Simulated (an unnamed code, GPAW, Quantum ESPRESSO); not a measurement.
# Simulated XPS, UPS and emission spectra of SnSe2, part 4 of 8

Aim: the valence spectrum of SnSe2 from He I to hard X-rays, and which orbitals make each feature.

unnamed code, Quantum ESPRESSO 7.5 and GPAW 26.7.0; DFT, PBEsol, plane-wave PAW, default files, scalar-relativistic (the session's first sound run).

So far. Step 2 (Self-consistent run, DOS and bands): At this level the gap is 0.66 eV on the path. Step 4 (With LDA): At this level the gap is 0.59 eV on the path.

## 5. Quantum ESPRESSO: self-consistent run

This step: DFT, PBEsol, plane waves, ultrasoft GBRV pseudopotentials, scalar-relativistic (Quantum ESPRESSO 7.5).

The main run's cell is run in Quantum ESPRESSO, with other potentials, to see which digits hang on the program.

Contents of scf.in:

```
&control
  calculation = 'scf'
  prefix = 'pes'
  outdir = './tmp'
  pseudo_dir = './pp'
  tprnfor = .true.
  tstress = .true.
/
&system
  ibrav = 0
  nat = 3
  ntyp = 2
  ecutwfc = 40.0
  ecutrho = 200.0
  occupations = 'smearing'
  nbnd = 23
  smearing = 'fd'
  degauss = 0.00147
/
&electrons
  conv_thr = 3e-09
  mixing_beta = 0.5
  electron_maxstep = 120
/
ATOMIC_SPECIES
Sn 118.7100 sn_pbesol_v1.4.uspp.F.UPF
Se 78.9710 se_pbesol_v1.uspp.F.UPF
CELL_PARAMETERS angstrom
 3.811000000 0.000000000 0.000000000
 -1.905500000 3.300422814 0.000000000
 0.000000000 0.000000000 6.136000000
ATOMIC_POSITIONS crystal
Sn 0.000000000 0.000000000 0.000000000
Se 0.666666667 0.333333333 0.751000000
Se 0.333333333 0.666666667 0.249000000
K_POINTS automatic
12 12 4 0 0 0
```

Launch:

```sh
$ OMP_NUM_THREADS=1 mpirun -n 2 pw.x -nk 2 -in scf.in > scf.out
```

What it wrote:

```text
Program PWSCF v.7.5 starts

     This program is part of the open-source Quantum ESPRESSO suite
     for quantum simulation of materials; please cite
         "P. Giannozzi et al., J. Phys.:Condens. Matter 21 395502 (2009);
         "P. Giannozzi et al., J. Phys.:Condens. Matter 29 465901 (2017);
         "P. Giannozzi et al., J. Chem. Phys. 152 154105 (2020);
          URL
     in publications or presentations arising from this work. More details at

     Parallel version (MPI & OpenMP), running on       2 processor cores
     Number of MPI processes:                 2
     Threads/MPI process:                     1

     MPI processes distributed on     1 nodes
     202179 MiB available memory on the printing compute node when the environment starts

     Current dimensions of program PWSCF are:
     Max number of different atomic species (ntypx) = 10
     Max number of k-points (npk) =  40000
     Max angular momentum in pseudopotentials (lmaxx) =  4
     Message from routine setup:
     using ibrav=0 with symmetry is DISCOURAGED, use correct ibrav instead

     K-points division:     npool     =       2
     Subspace diagonalization in iterative solution of the eigenvalue problem:
     a serial algorithm will be used

     G-vector sticks info
     --------------------
     sticks:   dense  smooth     PW     G-vecs:    dense   smooth      PW
     Sum         721     583    163                24869    17837    2923

     Using Slab Decomposition

     bravais-lattice index     =            0
     lattice parameter (alat)  =       7.2017  a.u.
     unit-cell volume          =     520.8234 (a.u.)^3
     number of atoms/cell      =            3
     number of atomic types    =            2
     number of electrons       =        26.00
     number of Kohn-Sham states=           23
     kinetic-energy cutoff     =      40.0000  Ry
     charge density cutoff     =     200.0000  Ry
     scf convergence threshold =      3.0E-09
     mixing beta               =       0.5000
     number of iterations used =            8  plain     mixing
     Exchange-correlation= SLA  PW   PSX  PSC
                           (   1   4  10   8   0   0   0)

     celldm(1)=   7.201746  celldm(2)=   0.000000  celldm(3)=   0.000000
     celldm(4)=   0.000000  celldm(5)=   0.000000  celldm(6)=   0.000000

     crystal axes: (cart. coord. in units of alat)
               a(1) = (   1.000000   0.000000   0.000000 )
               a(2) = (  -0.500000   0.866025   0.000000 )
               a(3) = (   0.000000   0.000000   1.610076 )

     reciprocal axes: (cart. coord. in units 2 pi/alat)
               b(1) = (  1.000000  0.577350 -0.000000 )
               b(2) = (  0.000000  1.154701  0.000000 )
               b(3) = (  0.000000 -0.000000  0.621089 )

     PseudoPot. # 1 for Sn read from file:
     ./pp/sn_pbesol_v1.4.uspp.F.UPF
     Pseudo is Ultrasoft + core correction, Zval = 14.0
     Generated by new atomic code, or converted to UPF format
     Using radial grid of  891 points,  6 beta functions with:
                l(1) =   0
                l(2) =   0
                l(3) =   1
                l(4) =   1
                l(5) =   2
                l(6) =   2
     Q(r) pseudized with  8 coefficients,  rinner =    1.350   1.350   1.350
                                                       1.350   1.350

     PseudoPot. # 2 for Se read from file:
     ./pp/se_pbesol_v1.uspp.F.UPF
     Pseudo is Ultrasoft + core correction, Zval =  6.0
     Generated by new atomic code, or converted to UPF format
     Using radial grid of  877 points,  6 beta functions with:
                l(1) =   0
                l(2) =   0
                l(3) =   1
                l(4) =   1
                l(5) =   2
                l(6) =   2
     Q(r) pseudized with  8 coefficients,  rinner =    1.300   1.300   1.300
                                                       1.300   1.300

     atomic species   valence    mass     pseudopotential
     Sn               14.00   118.71000     Sn( 1.00)
     Se                6.00    78.97100     Se( 1.00)

     12 Sym. Ops., with inversion, found

   Cartesian axes

     site n.     atom                  positions (alat units)
         1        Sn     tau(   1) = (   0.0000000   0.0000000   0.0000000  )
         2        Se     tau(   2) = (   0.5000000   0.2886751   1.2091671  )
         3        Se     tau(   3) = (  -0.0000000   0.5773503   0.4009089  )

     number of k points=    69  Fermi-Dirac smearing, width (Ry)=  0.0015
                       cart. coord. in units 2pi/alat
        k(    1) = (   0.0000000   0.0000000   0.0000000), wk =   0.0034722
        k(    2) = (   0.0000000   0.0000000   0.1552722), wk =   0.0069444
        k(    3) = (   0.0000000   0.0000000  -0.3105443), wk =   0.0034722
        k(    4) = (   0.0000000   0.0962250   0.0000000), wk =   0.0208333
        k(    5) = (   0.0000000   0.0962250   0.1552722), wk =   0.0208333
        k(    6) = (   0.0000000   0.0962250  -0.3105443), wk =   0.0208333
        k(    7) = (   0.0000000   0.1924501   0.0000000), wk =   0.0208333
        k(    8) = (   0.0000000   0.1924501   0.1552722), wk =   0.0208333
        k(    9) = (   0.0000000   0.1924501  -0.3105443), wk =   0.0208333
        k(   10) = (   0.0000000   0.2886751   0.0000000), wk =   0.0208333
        k(   11) = (   0.0000000   0.2886751   0.1552722), wk =   0.0208333
        k(   12) = (   0.0000000   0.2886751  -0.3105443), wk =   0.0208333
        k(   13) = (   0.0000000   0.3849002   0.0000000), wk =   0.0208333
        k(   14) = (   0.0000000   0.3849002   0.1552722), wk =   0.0208333
        k(   15) = (   0.0000000   0.3849002  -0.3105443), wk =   0.0208333
        k(   16) = (   0.0000000   0.4811252   0.0000000), wk =   0.0208333
[...]
k(   62) = (   0.0000000   0.4811252  -0.1552722), wk =   0.0208333
        k(   63) = (  -0.0833333   0.2405626  -0.1552722), wk =   0.0416667
        k(   64) = (  -0.0833333   0.3367877  -0.1552722), wk =   0.0416667
        k(   65) = (  -0.0833333   0.4330127  -0.1552722), wk =   0.0416667
        k(   66) = (  -0.0833333   0.5292377  -0.1552722), wk =   0.0416667
        k(   67) = (  -0.1666667   0.3849002  -0.1552722), wk =   0.0416667
        k(   68) = (  -0.1666667   0.4811252  -0.1552722), wk =   0.0416667
        k(   69) = (  -0.2500000   0.5292377  -0.1552722), wk =   0.0416667

     Dense  grid:    24869 G-vectors     FFT dimensions: (  36,  36,  54)

     Smooth grid:    17837 G-vectors     FFT dimensions: (  30,  30,  48)

[...]
k = 0.0000 0.1925 0.1553 (  2224 PWs)   bands (ev):

   -14.6806 -14.6576 -14.6202 -14.6140 -14.6081  -7.1588  -5.6974   0.6702
     4.0833   4.8528   5.0885   5.7396   6.2462   8.5592  10.5481  11.6812
    11.7584  13.6251  14.5510  15.3604  15.7262  16.7698  17.4895

          k = 0.0000 0.1925-0.3105 (  2238 PWs)   bands (ev):

[...]
11.9072  13.2905  14.6830  15.5124  15.7181  17.2995  18.2535

          k = 0.0000 0.2887 0.0000 (  2213 PWs)   bands (ev):

[...]
12.1667  13.0455  14.6265  16.0318  16.1239  16.8551  17.9026

          k = 0.0000 0.2887 0.1553 (  2217 PWs)   bands (ev):

[...]
12.8738  13.2273  14.5775  15.1634  15.8651  16.7565  17.9868

          k = 0.0000 0.2887-0.3105 (  2214 PWs)   bands (ev):

[...]
12.2576  13.2387  14.8398  15.5920  16.2236  17.1223  18.1417

          k = 0.0000 0.3849 0.0000 (  2234 PWs)   bands (ev):

[...]
12.2247  13.1851  15.3658  16.2228  17.0488  18.0603  18.9030

          k = 0.0000 0.3849 0.1553 (  2227 PWs)   bands (ev):

[...]
12.6992  13.4318  14.8318  15.7708  16.7765  17.0510  18.8572

          k = 0.0000 0.3849-0.3105 (  2216 PWs)   bands (ev):

[...]
12.5919  12.8314  16.0563  16.2425  16.8558  17.1249  17.8569

          k = 0.0000 0.4811 0.0000 (  2228 PWs)   bands (ev):

[...]
11.9741  13.5996  16.0924  16.8202  18.3450  18.6851  19.1417

          k = 0.0000 0.4811 0.1553 (  2226 PWs)   bands (ev):

[...]
k = 0.0000 0.4811-0.3105 (  2218 PWs)   bands (ev):

[...]
k = 0.0000-0.5774 0.0000 (  2232 PWs)   bands (ev):

[...]
k = 0.0000-0.5774 0.1553 (  2220 PWs)   bands (ev):

[...]
k = 0.0000-0.5774-0.3105 (  2224 PWs)   bands (ev):

[...]
k = 0.0833 0.1443 0.0000 (  2227 PWs)   bands (ev):

[...]
k = 0.0833 0.1443 0.1553 (  2225 PWs)   bands (ev):

[...]
k = 0.0833 0.1443-0.3105 (  2226 PWs)   bands (ev):

[...]
k = 0.0833 0.2406 0.0000 (  2228 PWs)   bands (ev):

[...]
k = 0.0833 0.2406 0.1553 (  2220 PWs)   bands (ev):

[...]
k = 0.0833 0.2406-0.3105 (  2230 PWs)   bands (ev):

[...]
k = 0.0833 0.3368-0.3105 (  2214 PWs)   bands (ev):

[...]
k = 0.0833 0.4330-0.3105 (  2224 PWs)   bands (ev):

[...]
k = 0.0833 0.5292-0.3105 (  2222 PWs)   bands (ev):

[...]
k = 0.1667 0.2887-0.3105 (  2216 PWs)   bands (ev):

[...]
k = 0.1667 0.3849-0.3105 (  2216 PWs)   bands (ev):

[...]
k = 0.1667 0.4811-0.3105 (  2228 PWs)   bands (ev):

[...]
k = 0.1667 0.5774 0.0000 (  2222 PWs)   bands (ev):

[...]
k = 0.1667 0.5774 0.1553 (  2233 PWs)   bands (ev):

[...]
k = 0.1667 0.5774-0.3105 (  2220 PWs)   bands (ev):

[...]
k = 0.2500 0.4330 0.0000 (  2231 PWs)   bands (ev):

[...]
k = 0.2500 0.4330 0.1553 (  2227 PWs)   bands (ev):

[...]
k = 0.2500 0.4330-0.3105 (  2224 PWs)   bands (ev):

[...]
k = 0.2500 0.5292 0.0000 (  2225 PWs)   bands (ev):

[...]
k = 0.2500 0.5292 0.1553 (  2233 PWs)   bands (ev):

[...]
k = 0.2500 0.5292-0.3105 (  2232 PWs)   bands (ev):

[...]
k = 0.3333 0.5774 0.0000 (  2223 PWs)   bands (ev):

[...]
k = 0.3333 0.5774 0.1553 (  2214 PWs)   bands (ev):

[...]
k = 0.3333 0.5774-0.3105 (  2244 PWs)   bands (ev):

[...]
k = 0.0000 0.0962-0.1553 (  2227 PWs)   bands (ev):

[...]
k = 0.0000 0.1925-0.1553 (  2224 PWs)   bands (ev):

[...]
k = 0.0000 0.2887-0.1553 (  2217 PWs)   bands (ev):

[...]
k = 0.0000 0.3849-0.1553 (  2227 PWs)   bands (ev):

[...]
k = 0.0000 0.4811-0.1553 (  2226 PWs)   bands (ev):

[...]
12.2982  12.5724  16.2857  17.3792  18.2833  18.7719  18.8529

          k =-0.0833 0.2406-0.1553 (  2220 PWs)   bands (ev):

[...]
11.9958  13.1146  14.9522  14.9880  16.6724  17.2016  17.6245

          k =-0.0833 0.3368-0.1553 (  2221 PWs)   bands (ev):

[...]
12.0011  12.9468  15.0286  15.9347  17.2851  18.0020  18.2501

          k =-0.0833 0.4330-0.1553 (  2226 PWs)   bands (ev):

[...]
11.9898  12.8806  15.7945  17.0466  17.5345  17.8040  18.9600

          k =-0.0833 0.5292-0.1553 (  2223 PWs)   bands (ev):

   -14.7241 -14.6495 -14.6318 -14.5896 -14.5864  -5.8191  -5.2851  -0.7580
     1.7864   3.5607   3.9592   5.6685   5.9476   7.7044  10.7654  11.8969
    12.1599  12.7410  16.1230  17.4202  17.6649  18.6465  19.3071

          k =-0.1667 0.3849-0.1553 (  2218 PWs)   bands (ev):

   -14.7062 -14.6573 -14.6231 -14.6066 -14.5884  -6.2581  -5.2789  -0.2306
     2.2409   3.4085   4.0711   5.2188   6.2551   8.6450  10.9887  12.0493
    12.4240  13.1210  14.4030  16.1072  16.9707  18.0198  19.1143

          k =-0.1667 0.4811-0.1553 (  2229 PWs)   bands (ev):

   -14.7129 -14.6589 -14.6251 -14.5984 -14.5866  -5.8656  -5.2367  -0.6696
     1.9614   3.2276   3.7431   5.2776   6.0497   8.3589  11.2118  12.0619
    12.3239  13.0131  15.3576  16.8211  16.9474  17.9897  19.3581

          k =-0.2500 0.5292-0.1553 (  2233 PWs)   bands (ev):

   -14.7027 -14.6725 -14.6169 -14.6010 -14.5893  -5.5724  -5.2500  -0.9094
     2.1755   2.7274   3.3219   5.2808   5.8428   8.4388  11.6075  12.3191
    13.0826  13.3722  15.0512  16.0535  16.8976  17.8657  18.4136

     the Fermi energy is     6.9145 ev

!    total energy              =    -245.58922309 Ry
     estimated scf accuracy    <          1.9E-09 Ry
     smearing contrib. (-TS)   =      -0.00000000 Ry
     internal energy E=F+TS    =    -245.58922309 Ry

     The total energy is F=E-TS. E is the sum of the following terms:
     one-electron contribution =     -93.76175358 Ry
     hartree contribution      =      61.83386375 Ry
     xc contribution           =    -101.48750592 Ry
     ewald contribution        =    -112.17382734 Ry

     convergence has been achieved in   8 iterations

     Forces acting on atoms (cartesian axes, Ry/au):

     atom    1 type  1   force =     0.00000000    0.00000000    0.00000000
     atom    2 type  2   force =    -0.00000000   -0.00000000   -0.02392761
     atom    3 type  2   force =     0.00000000    0.00000000    0.02392761

     Total force =     0.033839     Total SCF correction =     0.000014

     Computing stress (Cartesian axis) and pressure

          total   stress  (Ry/bohr**3)                   (kbar)     P=       24.90
   0.00012632  -0.00000000   0.00000000           18.58       -0.00        0.00
   0.00000000   0.00012632   0.00000000            0.00       18.58        0.00
  -0.00000000  -0.00000000   0.00025509           -0.00       -0.00       37.53

     XML data file, charge density, pseudopotentials, collected wavefunctions

     Called by init_run:

     Called by electrons:

     Called by c_bands:

     Called by *egterg:

     Called by h_psi:

     General routines

     Parallel routines

=------------------------------------------------------------------------------=
   JOB DONE.
=------------------------------------------------------------------------------=
```

This step gave:

```yaml
free_energy: -3341.4116 eV
fermi_energy: 6.915 eV
pressure: 2.490 GPa
gap_on_the_k_mesh: 0.6922 eV
```

At this level the gap is 0.69 eV on the k-mesh of the self-consistent run, which can miss the band edges.

(Part 4 of 8 ends here.)

[Logs are printed without paths, hosts, clocks, repeated set-up lines and the standing remarks that a program may print on its own settings, such as how far it seeks lower states.]

[Hosts, paths, dates, database ids (printed as entryN), source tags and the programs' standing remarks are cut or masked in the printed files.]

[Maps of the electrostatic potential energy from the unnamed code leave out the sawtooth potential of an applied field or a dipole correction, so their vacuum need not be flat; work functions include it.]

[Peak lists hold at most the 14 tallest peaks of each spectrum; further lines can be left out.]
